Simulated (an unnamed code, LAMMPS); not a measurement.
# Glassy 53P2O5-24SrO-24Li2O (mol %) (83 atoms): cheaper and dearer calculations compared, part 2 of 3

Aim: see how far forces, energy, pressure and gap of glassy 53P2O5-24SrO-24Li2O (mol %) (83 atoms) move when the settings change, and what each change costs. A setting counts as converged where the r.m.s. difference of forces stays under 1 % of the r.m.s. force.

unnamed code; Kohn-Sham DFT, PBE, PAW (set soft_2), plane waves.

The cell: 18 P, 4 Sr, 8 Li and 53 O. The quench rate of 20 K/ps is orders of magnitude faster than experiment. The starting topology of bonds comes from the classical model. Only the Γ point is sampled in the main run, in a cell whose shortest periodic width is 10 Å.

So far. Step 4 (Cutoff 350 eV): Forces differ from the reference by 6.6 meV/Å r.m.s., 0.60 % of their size, within a tolerance of 1 %; the energy by +53 meV/atom, the pressure by -0.091 GPa and the gap by -0.005 eV.

**5. Norm-conserving potentials (1240 eV)**

Another set of potentials is tried, to see how much of the result hangs on them. Both sets freeze the same number of core electrons. Besides, the cutoff goes from 420 to 1240 eV.

This step: Kohn-Sham DFT, PBE, norm-conserving pseudopotentials, plane waves (unnamed code).

Input file input.yaml:

```yaml
crystal:
  lattice:
    - [10.40597, 0.0, 0.0]
    - [0.0, 10.40597, 0.0]
    - [0.0, 0.0, 10.40597]
  atoms:
    [... the 83 atom lines of step 3 ...]
kpoints:
  mp_grid: { grid: [1, 1, 1] }
hamiltonian:
  xc: pbe
  pseudopotentials: { kind: nc }
scf:
  occupations: { method: fixed }
output:
  forces: true
  stress: true
  populations: intrinsic
  dos:
    method: { smearing: { sigma: 0.1 } }
    de: 0.1
    projected: { site_lists: { Li: [Li], O: [O], P: [P], Sr: [Sr] } }
  eigenvalues: true
```

Run with:

```console
dft run input.yaml --threads 4 --pin off --max-ram 8192MiB --backend cpu --events-out ev --progress --plain --runs-dir out
```

Log:

```text
[...]
Crystal: 83 atoms, lattice volume = 1126.802 Å³
Basis set: ecut = 1240 eV, 111539 PW (Γ), exchange–correlation on 240×240×240 points (8 copies of the dense FFT grid, shifted against one another)
Bands: 319, of which v1, the nominal top of the filled ones, is band 236 counted from 1 (235 counted from 0)
Symmetry: 1 space group operations
[...]
k-points: 1
[...]
SCF iter   1: F=—  HF=-33401.924581 eV  |F-HF|=—  |Δ(HF+E_count)|=         —  Δρ=1.14e-1  dr2=1.72e2  ethr=3.10e-3  ⟨swp⟩=7.0  Hψ=1360  notcnv=0  defer=79
[...]
SCF iter  12: F=—  HF=-33343.891327 eV  |F-HF|=—  |Δ(HF+E_count)|=   5.27e-7  Δρ=3.83e-6  dr2=1.32e-7  ethr=2.12e-11  ⟨swp⟩=24.0  Hψ=2938  notcnv=0
SCF iter  13: F=-33343.891327 eV  HF=-33343.891327 eV  |F-HF|=7.44e-9  |Δ(HF+E_count)|=   3.19e-8  Δρ=1.31e-6  dr2=1.63e-8  ethr=2.12e-11  ⟨swp⟩=6.0  Hψ=1296  notcnv=0
SCF 1 converged in 13 iterations: F = -33343.891327 eV  dr2 = 1.63e-8
SCF converged after 13 iterations
Free energy (F): -33343.891327 eV
[...]
Internal energy: -33343.891327 eV  (E = F + TS)
E sigma→0 (E₀):  -33343.891327 eV
Fermi energy:    4.313864 eV
[...]
Σ components = -33343.891327   (vs F -33343.891327, Δ=0.00e0)
--- Forces (eV/Å), atoms counted from 1 ---
  atom   1  P     -0.33072070    -0.48679127    -1.27283684
  atom   2  P      2.10086007    -0.73246152    -0.13645414
  atom   3  P      1.50847065     1.15337274    -2.17721046
  atom   4  P      2.16757872    -2.00069828     1.71399098
[...]
atom  83  O      1.02804975    -1.17550870    -1.68020085
  max |Σ_I F_I| component: 4.84e-5 eV/Å
--- Stress (GPa, compression-positive) ---
        2.593227       0.022078       0.032022
        0.022078       3.462294       0.786128
        0.032022       0.786128       1.400980
  P = ⅓ Tr σ = 2.4855 GPa (24.855 kbar)
--- Band table (eV) ---
[...]
--- intrinsic populations: 83 sites ---
  site symbol       q [e]
     0      P      2.8259
     1      P      2.8250
     2      P      2.8631
[...]
82      O      6.8468
  spilling = 0.000000 (of n_electrons = 472.000000)
```

Run time: 59 s. Hardware: 4 threads of Arm Neoverse V2, shared host; peak memory 4.6 GiB.

Forces differ from the reference by 11 meV/Å r.m.s., 1.0 % of their size; the gap by -0.018 eV. It took 59 s and 13 cycles; the reference's time can't be set against it, since the two runs asked for unlike analyses.

**6. Dispersion D3(BJ)**

Semilocal functionals miss long-range dispersion, so a term for it is added. Such a term doesn't depend on the density, so the levels stay.

This step: Kohn-Sham DFT, PBE+D3(BJ), PAW (set soft_2), plane waves (unnamed code).

Edit input.yaml of step 5 so:

```diff
@@ -11,3 +11,3 @@
   xc: pbe
-  pseudopotentials: { kind: nc }
+  dispersion: d3bj
 scf:
@@ -17,3 +17,3 @@
   stress: true
-  populations: intrinsic
+  populations: true
   dos:
```

Log:

```text
[...]
Crystal: 83 atoms, lattice volume = 1126.802 Å³
Basis set: ecut = 420 eV, 22119 PW (Γ), exchange–correlation on 144×144×144 points (8 copies of the dense FFT grid, shifted against one another)
Bands: 319, of which v1, the nominal top of the filled ones, is band 236 counted from 1 (235 counted from 0)
Symmetry: 1 space group operations
[...]
k-points: 1
[...]
SCF iter   1: F=—  HF=-59549.806441 eV  |F-HF|=—  |Δ(HF+E_count)|=         —  Δρ=3.53e-3  dr2=1.84e-1  ethr=1.77e-3  ⟨swp⟩=7.0  Hψ=1304  notcnv=0  defer=81
[...]
SCF iter   8: F=—  HF=-59549.774061 eV  |F-HF|=—  |Δ(HF+E_count)|=   1.09e-6  Δρ=8.35e-6  dr2=6.57e-7  ethr=9.10e-10  ⟨swp⟩=3.0  Hψ=472  notcnv=0  defer=81
SCF iter   9: F=-59549.774061 eV  HF=-59549.774061 eV  |F-HF|=4.41e-8  |Δ(HF+E_count)|=   3.04e-7  Δρ=2.35e-6  dr2=6.09e-8  ethr=2.12e-11  ⟨swp⟩=24.0  Hψ=3168  notcnv=0
SCF 1 converged in 9 iterations: F = -59549.774061 eV  dr2 = 6.09e-8
[...]
SCF converged after 9 iterations
Free energy (F): -59549.774061 eV
[...]
Internal energy: -59549.774061 eV  (E = F + TS)
E sigma→0 (E₀):  -59549.774061 eV
Fermi energy:    4.333774 eV
[...]
Σ components = -59549.774061   (vs F -59549.774061, Δ=0.00e0)
--- Forces (eV/Å), atoms counted from 1 ---
  atom   1  P     -0.33883350    -0.49875804    -1.22626184
  atom   2  P      2.09507688    -0.70143281    -0.10202834
  atom   3  P      1.51842486     1.10271064    -2.20329860
  atom   4  P      2.20504788    -1.95778664     1.69471365
[...]
atom  83  O      1.03310164    -1.17463810    -1.67611486
  max |Σ_I F_I| component: 1.27e-4 eV/Å
--- Stress (GPa, compression-positive) ---
        0.760484       0.020106       0.023634
        0.020107       1.624557       0.777742
        0.023630       0.777745      -0.404794
  P = ⅓ Tr σ = 0.6601 GPa (6.601 kbar)
--- Band table (eV) ---
[...]
--- Löwdin populations: 83 sites ---
  site symbol       q [e]
     0      P      2.7705
     1      P      2.7716
     2      P      2.8094
[...]
82      O      6.7256
  spilling = 0.016895 (of n_electrons = 472.000000)
```

The job ended after 14 s (4 threads; peak memory 1.3 GiB).

Forces differ from the reference by 9.7 meV/Å r.m.s., 0.88 % of their size; the pressure by -1.8 GPa.

**7. K-mesh 2×2×2**

Large cells are often run on few k-points; this run checks whether the reference had enough.

This step: Kohn-Sham DFT, PBE, PAW (set soft_2), plane waves (unnamed code).

input.yaml, the sections that differ from step 6:

```yaml
kpoints:
  mp_grid: { grid: [2, 2, 2] }
hamiltonian:
  xc: pbe
output:
  forces: true
  stress: true
  populations: intrinsic
  dos:
    method: { smearing: { sigma: 0.15 } }
    de: 0.1
    projected: { site_lists: { Li: [Li], O: [O], P: [P], Sr: [Sr] } }
  eigenvalues: true
# crystal, scf: as in step 6
```

Log:

```text
[...]
Crystal: 83 atoms, lattice volume = 1126.802 Å³
Basis set: ecut = 420 eV, 22119 PW (Γ), exchange–correlation on 144×144×144 points (8 copies of the dense FFT grid, shifted against one another)
Bands: 319, of which v1, the nominal top of the filled ones, is band 236 counted from 1 (235 counted from 0)
Symmetry: 1 space group operations
[...]
k-points: 8
[...]
SCF iter   1: F=—  HF=-59537.938824 eV  |F-HF|=—  |Δ(HF+E_count)|=         —  Δρ=3.51e-3  dr2=1.82e-1  ethr=1.77e-3  ⟨swp⟩=7.0  Hψ=10424  notcnv=0  defer=648
[...]
SCF iter   8: F=—  HF=-59537.906302 eV  |F-HF|=—  |Δ(HF+E_count)|=   1.10e-6  Δρ=8.35e-6  dr2=6.60e-7  ethr=8.89e-10  ⟨swp⟩=3.0  Hψ=3877  notcnv=0  defer=648
SCF iter   9: F=-59537.906303 eV  HF=-59537.906303 eV  |F-HF|=4.50e-8  |Δ(HF+E_count)|=   2.92e-7  Δρ=2.32e-6  dr2=6.00e-8  ethr=2.12e-11  ⟨swp⟩=24.1  Hψ=24245  notcnv=0
SCF 1 converged in 9 iterations: F = -59537.906303 eV  dr2 = 6.00e-8
[...]
SCF converged after 9 iterations
Free energy (F): -59537.906303 eV
[...]
Internal energy: -59537.906303 eV  (E = F + TS)
E sigma→0 (E₀):  -59537.906303 eV
Fermi energy:    4.333744 eV
[...]
Σ components = -59537.906303   (vs F -59537.906303, Δ=0.00e0)
--- Forces (eV/Å), atoms counted from 1 ---
  atom   1  P     -0.32633181    -0.49551862    -1.24553462
  atom   2  P      2.08405752    -0.71251719    -0.10696517
  atom   3  P      1.51481985     1.12250798    -2.18279200
  atom   4  P      2.17819181    -1.97300395     1.71644508
[...]
atom  83  O      1.02788589    -1.17143559    -1.67772769
  max |Σ_I F_I| component: 1.29e-4 eV/Å
--- Stress (GPa, compression-positive) ---
        2.579900       0.018219       0.035587
        0.018221       3.462865       0.789828
        0.035584       0.789832       1.400342
  P = ⅓ Tr σ = 2.4810 GPa (24.810 kbar)
--- Band table (eV; the first three rows and the last of 8) ---
[...]
--- intrinsic populations: 83 sites ---
  site symbol       q [e]
     0      P      2.8011
     1      P      2.8011
     2      P      2.8391
[...]
82      O      6.8580
  spilling = -0.000000 (of n_electrons = 472.000000)
```

It took 2 min on 4 threads; peak memory 6.6 GiB; 8.1 min of CPU time.

Forces differ from the reference by 5.5 meV/Å r.m.s., 0.50 % of their size, within a tolerance of 1 %; the energy by -0.64 meV/atom. It took 2 min and 9 cycles; the reference's time can't be set against it, since the two runs asked for unlike analyses.

**8. Accuracy high**

The program's preset is set to high. The cutoff stays at 420 eV, so this doesn't test the plane-wave basis.

input.yaml, the sections that differ from step 7:

```yaml
kpoints:
  mp_grid: { grid: [1, 1, 1] }
output:
  forces: true
  stress: true
  populations: true
  dos:
    method: { smearing: { sigma: 0.15 } }
    de: 0.1
    projected: { site_lists: { Li: [Li], O: [O], P: [P], Sr: [Sr] } }
  eigenvalues: true
accuracy: high
# crystal, hamiltonian, scf: as in step 7
```

Log:

```text
[...]
Crystal: 83 atoms, lattice volume = 1126.802 Å³
Basis set: ecut = 420 eV, 22119 PW (Γ), exchange–correlation on 160×160×160 points (8 copies of the dense FFT grid, shifted against one another)
Bands: 319, of which v1, the nominal top of the filled ones, is band 236 counted from 1 (235 counted from 0)
Symmetry: 1 space group operations
[...]
k-points: 1
[...]
SCF iter   1: F=—  HF=-59537.885901 eV  |F-HF|=—  |Δ(HF+E_count)|=         —  Δρ=3.53e-3  dr2=1.84e-1  ethr=1.77e-3  ⟨swp⟩=7.0  Hψ=1304  notcnv=0  defer=81
[...]
SCF iter  11: F=—  HF=-59537.853091 eV  |F-HF|=—  |Δ(HF+E_count)|=   2.53e-9  Δρ=3.91e-7  dr2=1.69e-9  ethr=3.97e-12  ⟨swp⟩=3.0  Hψ=456  notcnv=0
SCF iter  12: F=-59537.853091 eV  HF=-59537.853091 eV  |F-HF|=2.91e-11  |Δ(HF+E_count)|=   1.63e-9  Δρ=2.17e-7  dr2=4.82e-10  ethr=1.00e-12  ⟨swp⟩=6.0  Hψ=1071  notcnv=0
SCF 1 converged in 12 iterations: F = -59537.853091 eV  dr2 = 4.82e-10
[...]
SCF converged after 12 iterations
Free energy (F): -59537.853091 eV
[...]
Internal energy: -59537.853091 eV  (E = F + TS)
E sigma→0 (E₀):  -59537.853091 eV
Fermi energy:    4.333771 eV
[...]
Σ components = -59537.853091   (vs F -59537.853091, Δ=0.00e0)
--- Forces (eV/Å), atoms counted from 1 ---
  atom   1  P     -0.32855171    -0.49616332    -1.24422688
  atom   2  P      2.08822664    -0.71152718    -0.12265168
  atom   3  P      1.51641280     1.12190597    -2.18333788
  atom   4  P      2.18058809    -1.97700420     1.71475536
[...]
atom  83  O      1.03065249    -1.17800659    -1.67896076
  max |Σ_I F_I| component: 7.41e-6 eV/Å
--- Stress (GPa, compression-positive) ---
        2.581818       0.020954       0.026711
        0.020955       3.462434       0.787756
        0.026708       0.787759       1.390287
  P = ⅓ Tr σ = 2.4782 GPa (24.782 kbar)
--- Band table (eV) ---
[...]
--- Löwdin populations: 83 sites ---
  site symbol       q [e]
     0      P      2.7705
     1      P      2.7716
     2      P      2.8094
[...]
82      O      6.7256
  spilling = 0.016895 (of n_electrons = 472.000000)
```

Elapsed: 17 s, on 4 threads; peak memory 1.4 GiB.

Forces differ from the reference by 0.014 meV/Å r.m.s., 0.0013 % of their size, well within a tolerance of 1 %.

**9. Functional HSE06**

HSE06 mixes in a quarter of exact exchange at short range, which counters self-interaction, at a higher cost.

This step: Kohn-Sham DFT, HSE06, PAW (set soft_2), plane waves (unnamed code).

input.yaml, the sections that differ from step 8:

```yaml
hamiltonian:
  xc: hse06
output:
  forces: true
  stress: true
  populations: true
  dos:
    method: { smearing: { sigma: 0.08 } }
    de: 0.1
    projected: { site_lists: { Li: [Li], O: [O], P: [P], Sr: [Sr] } }
  eigenvalues: true
# crystal, kpoints, scf: as in step 8
# accuracy: removed
```

Log:

```text
Warning: output.stress: scf.convergence.dr2_threshold = 1e-7 eV (the SCF's general default) is looser than the 1.6e-9 eV advised for a printed stress (1e-10 eV for each atom of the cell: 83, of which 16 are counted). What an SCF threshold leaves in a stress goes as its square root, and in the free energy as the threshold itself, and one threshold admits the most on a small cell: [...]
Warning: output.stress: scf.exx.energy_threshold = 1e-6 eV is looser than the 1.6e-7 eV advised for a stress under a hybrid functional (1e-8 eV for each atom of the cell: 83, of which 16 are counted). Every SCF of the exchange loop can meet its threshold on dr2 while the loop round them stops early: [...]
exact exchange: scf.exx.singularity resolves to wigner_seitz, which cuts the screened interaction at the faces of the exchange supercell's Wigner-Seitz cell, so that each pair interacts once, at the shortest of its separations (the periodic images that this leaves out come, [...]
[...]
davidson cushion auto → on  (no smearing: the cushion is to keep the highest requested band from converging to the state above it; pin scf.eigensolver.cushion to override)
Crystal: 83 atoms, lattice volume = 1126.802 Å³
Basis set: ecut = 420 eV, 22119 PW (Γ), exchange–correlation on 144×144×144 points (8 copies of the dense FFT grid, shifted against one another)
Bands: 319, of which v1, the nominal top of the filled ones, is band 236 counted from 1 (235 counted from 0)
Symmetry: 1 space group operations
[...]
k-points: 1
[...]
SCF iter   1: F=—  HF=-59537.975444 eV  |F-HF|=—  |Δ(HF+E_count)|=         —  Δρ=3.63e-3  dr2=1.91e-1  ethr=1.77e-3  ⟨swp⟩=10.0  Hψ=1841  notcnv=0
[...]
SCF iter   4: F=—  HF=-59537.955070 eV  |F-HF|=—  |Δ(HF+E_count)|=   3.13e-3  Δρ=4.54e-4  dr2=1.56e-3  ethr=1.21e-6  ⟨swp⟩=4.0  Hψ=840  notcnv=0
SCF iter   5: F=-59537.955383 eV  HF=-59537.955310 eV  |F-HF|=7.29e-5  |Δ(HF+E_count)|=   2.40e-4  Δρ=1.37e-4  dr2=9.75e-5  ethr=3.31e-7  ⟨swp⟩=4.0  Hψ=839  notcnv=0
SCF 1 stopped early in 5 iterations: F = -59537.955383 eV  dr2 = 9.75e-5
[...]
Exchange kernel: α = 0.2500, screened, ω = 0.2079 Å⁻¹, Wigner–Seitz truncation, v(0) = 924.4863 eV·Å³, q-mesh 1×1×1, nearest image of the exchange supercell L = 10.41 Å, pair-density grid 54×54×54, without the augmentation charges, whose exchange is taken in its separable form (sized by the pseudopotential files, [...]
Frozen-core exchange: fock
SCF iter   1: F=—  HF=-59551.320547 eV  |F-HF|=—  |Δ(HF+E_count)|=         —  Δρ=7.65e-3  dr2=6.29e-1  ethr=2.07e-7  ⟨swp⟩=11.0  Hψ=2060  notcnv=0
[...]
SCF iter   6: F=—  HF=-59551.255023 eV  |F-HF|=—  |Δ(HF+E_count)|=   4.73e-4  Δρ=1.63e-4  dr2=3.47e-4  ethr=2.07e-7  ⟨swp⟩=4.0  Hψ=997  notcnv=0
SCF iter   7: F=-59551.254935 eV  HF=-59551.254940 eV  |F-HF|=4.22e-6  |Δ(HF+E_count)|=   8.36e-5  Δρ=3.04e-5  dr2=8.28e-6  ethr=5.97e-8  ⟨swp⟩=3.0  Hψ=830  notcnv=0
SCF 2 stopped early in 7 iterations: F = -59551.254935 eV  dr2 = 8.28e-6
  Residual-converged pass: ⟨swp⟩=4.0  Hψ=1012  notcnv=0  max |occ|·‖R‖ = 5.8e-6 eV (tolerance 6.7e-6 eV)  dr2=8.35e-6  dr2_onsite=4.19e-7  max |Δocc| = 0.0e0
[...]
hybrid outer 1: dexx = +1.827e-1 eV, tail = 1.66e-4 eV
[...]
Frozen-core exchange: fock
SCF iter   1: F=—  HF=-59551.252853 eV  |F-HF|=—  |Δ(HF+E_count)|=         —  Δρ=3.79e-5  dr2=8.03e-6  ethr=1.76e-7  ⟨swp⟩=8.0  Hψ=946  notcnv=0
[...]
SCF iter   5: F=-59551.252854 eV  HF=-59551.252854 eV  |F-HF|=2.02e-9  |Δ(HF+E_count)|=   1.10e-8  Δρ=6.10e-7  dr2=5.45e-9  ethr=8.13e-12 (applied; sched 3.78e-12)  ⟨swp⟩=3.0  Hψ=823  notcnv=0
SCF 3 converged in 5 iterations: F = -59551.252854 eV  dr2 = 5.45e-9
[...]
hybrid outer 2: dexx = +2.422e-6 eV, tail = 3.67e-8 eV, Δε = 1.09e-3 eV (about 1.65e-5 eV left of the loop's levels), ΔF = 8.74e-3 eV/Å (tail 6.38e-4)
hybrid SCF converged: 2 outer / 12 inner (+5 warm-up), last move |dexx| = 2.42e-6 eV, tail = 3.67e-8 eV
Stability not checked: this state was not tested for a lower state beside it, because the functional holds exact exchange (a hybrid, or Hartree-Fock), whose exchange loop this test does not read (fock_operator; see scf.lower_state_search)
Free energy (F): -59551.252854 eV
Frozen-core exchange: fock
[...]
Internal energy: -59551.252854 eV  (E = F + TS)
E sigma→0 (E₀):  -59551.252854 eV
Fermi energy:    3.136907 eV
[...]
Σ components = -59551.252854   (vs F -59551.252854, Δ=-7.28e-12)
--- Forces (eV/Å), atoms counted from 1 ---
  atom   1  P     -0.37410686    -0.47033623    -1.32028389
  atom   2  P      2.21044048    -0.82231685    -0.14300449
  atom   3  P      1.52651504     1.18799038    -2.39926301
  atom   4  P      2.27522721    -2.18926311     1.83656954
[...]
atom  83  O      1.14926168    -1.19987310    -1.64424705
  max |Σ_I F_I| component: 3.65e-4 eV/Å
--- Stress (GPa, compression-positive) ---
       -2.637483      -0.013753       0.049665
       -0.013751      -1.595388       0.856522
        0.049661       0.856525      -3.851235
  P = ⅓ Tr σ = -2.6947 GPa (-26.947 kbar)
--- Band table (eV) ---
[...]
--- Löwdin populations: 83 sites ---
  site symbol       q [e]
     0      P      2.7017
     1      P      2.7028
     2      P      2.7380
[...]
82      O      6.7527
  spilling = 0.016759 (of n_electrons = 472.000000)
```

Run time: 3.4 min. Hardware: 4 threads; peak memory 3.2 GiB.

The program notes that the exchange threshold is loose for the stress and the SCF threshold is loose for the stress.

Forces differ from the reference by 337 meV/Å r.m.s., 31 % of their size; the pressure by -5.2 GPa and the gap by +1.8 eV. It took 3.4 min and 17 cycles; the reference's time can't be set against it, since the two runs asked for unlike analyses.

Read from the output:

* free energy: -59551.2529 eV
* free energy per atom: -717.4850 eV/atom
* SCF cycles: 17
* pressure: -2.695 GPa
* r.m.s. force component: 1.079 eV/Å
* longest force: 4.729 eV/Å
* Fermi energy: 3.137 eV
* gap (highest filled to lowest empty level): 4.192 eV
* spilling of the projection: 0.01676

Length of the force by element and coordination:

```csv
element,coordination,atoms,mean length of the force (eV/Å),spread,least,most
Li,all,8,1.04,0.294,0.712,1.60
Li,3,3,1.25,0.269,0.946,1.60
Li,4,5,0.917,0.233,0.712,1.33
O,all,53,1.35,0.669,0.180,3.25
O,1,3,1.03,0.313,0.692,1.45
O,2,32,1.54,0.695,0.573,3.25
O,3,14,0.975,0.416,0.180,1.60
O,4,4,1.37,0.735,0.321,2.32
P,all,18,2.77,0.956,0.931,4.73
P,4,17,2.88,0.870,1.19,4.73
P,5,1,0.931,0,0.931,0.931
Sr,all,4,1.13,0.336,0.648,1.56
Sr,5,2,0.836,0.188,0.648,1.02
Sr,6,1,1.56,0,1.56,1.56
Sr,7,1,1.27,0,1.27,1.27
```

Löwdin charges by element and coordination (they lack the spilled electrons, 0.095 e an atom on average):

```csv
element,coordination,atoms,mean charge (e),spread,least,most
Li,all,8,0.768,0.0093,0.755,0.782
Li,3,3,0.769,0.0108,0.755,0.782
Li,4,5,0.767,0.0082,0.757,0.781
O,all,53,-0.879,0.095,-1.02,-0.740
O,1,3,-0.907,0.0196,-0.935,-0.893
O,2,32,-0.825,0.0798,-0.972,-0.740
O,3,14,-0.963,0.0332,-1.02,-0.91
O,4,4,-1.00,0.03,-1.02,-0.949
P,all,18,2.29,0.0378,2.22,2.37
P,4,17,2.29,0.0387,2.22,2.37
P,5,1,2.30,0,2.30,2.30
Sr,all,4,1.80,0.0081,1.79,1.81
Sr,5,2,1.79,0.0021,1.79,1.80
Sr,6,1,1.81,0,1.81,1.81
Sr,7,1,1.79,0,1.79,1.79
```

Density of states as counts of states in windows of 1 eV (from the Fermi level), total and the larger projections:

```csv
from (eV),to (eV),total,O p,P p,O s,Sr p
-18,-17,17.7,0.3,0.0,0.2,17.1
-17,-16,6.3,0.2,0.0,0.1,5.9
-16,-15,4.0,2.3,0.4,0.5,0.0
-15,-14,4.0,2.4,0.5,0.5,0.0
-14,-13,6.0,3.8,1.0,0.6,0.0
-13,-12,10.4,6.7,2.0,0.7,0.0
-12,-11,9.9,6.8,2.4,0.3,0.0
-11,-10,3.7,2.6,0.9,0.1,0.0
-10,-9,2.0,1.4,0.2,0.3,0.0
-9,-8,8.1,5.8,0.9,0.9,0.0
-8,-7,29.6,22.4,2.7,2.9,0.1
-7,-6,39.8,32.3,3.0,2.8,0.1
-6,-5,32.8,28.3,1.7,1.5,0.0
-5,-4,43.9,39.6,1.6,1.1,0.1
-4,-3,41.0,37.7,1.3,0.6,0.1
-3,-2,41.2,38.8,1.0,0.3,0.0
-2,-1,34.3,32.9,0.5,0.1,0.0
-1,0,6.6,6.4,0.1,0.0,0.0
0,1,0.7,0.7,0.0,0.0,0.0
1,4,0.0,0.0,0.0,0.0,0.0
4,5,4.0,0.4,0.6,0.8,0.0
```

The curve was stored every 0.100 eV, coarse against its broadening of 0.08 eV, so these counts are rough.

With fixed occupations the program's Fermi level is the highest filled level; weight inside the gap is the broadening of levels at its edges.

Between -26 and -18 eV lie 104 more states.

The stored curve holds about 446 of the 472 electrons; the rest, give or take the few that broadening carries across the Fermi level, lie in deeper levels below its range.

The levels nearest the highest filled one (over half full), pooled over k-points and spins:

```csv
level less the highest filled one (eV),occupation
-1.19,2
-1.05,2
-0.966,2
-0.772,2
-0.458,2
0,2
4.19,0
4.86,0
5.61,0
5.88,0
5.93,0
6.13,0
```

(Part 2 of 3 ends here.)

[Logs are printed without paths, hosts, clocks, repeated set-up lines and the standing remarks that a program may print on its own settings, such as how far it seeks lower states.]

[Hosts, paths, dates, database ids (printed as entryN), source tags and the programs' standing remarks are cut or masked in the printed files.]
